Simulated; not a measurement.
The electronic bands computed for Ge wire along [111], 14 atoms a period, H-terminated.

Method: DFT PBE, plane waves, PAW; bands of a perfect wire; PAW set soft_1. Settings: cutoff 420 eV, 1×1×9 k-mesh, Fermi-Dirac occupations, smearing width 0.05 eV, PAW set soft 1. The program's warnings: k point list ram cut and xc potential rough in thin density.

The electronic bands at the labelled points (eV, zero at the Fermi level; v1 is the highest filled band, c1 the lowest empty one):

| point | v4 | v3 | v2 | v1 | c1 | c2 | c3 | c4 |
| --- | --- | --- | --- | --- | --- | --- | --- | --- |
| Γ | -2.53 | -2.33 | -2.33 | -1.53 | 1.67 | 2.01 | 2.01 | 2.25 |
| halfway | -2.46 | -2.23 | -2.23 | -1.77 | 1.61 | 1.89 | 1.89 | 2.23 |
| Z | -2.39 | -2.38 | -2.15 | -2.15 | 1.60 | 1.90 | 1.90 | 1.92 |

Q: Read off the main features.

On this path the gap is indirect, 3.12 eV, with the valence top at Γ and the conduction bottom between Γ and Z. The least direct gap is 3.20 eV. The 214 valence electrons fill 107 bands exactly, which allows a gap.

Measured cost: 2.5 min on 8 threads of Arm Neoverse V1, shared host (SCF, bands and DOS, PBE, Ge7H9, 32 atoms, k-mesh 1×1×9, cutoff 420 eV).

[Hosts, paths, dates, database ids (printed as entryN), source tags and the programs' standing remarks are cut or masked in the printed files.]
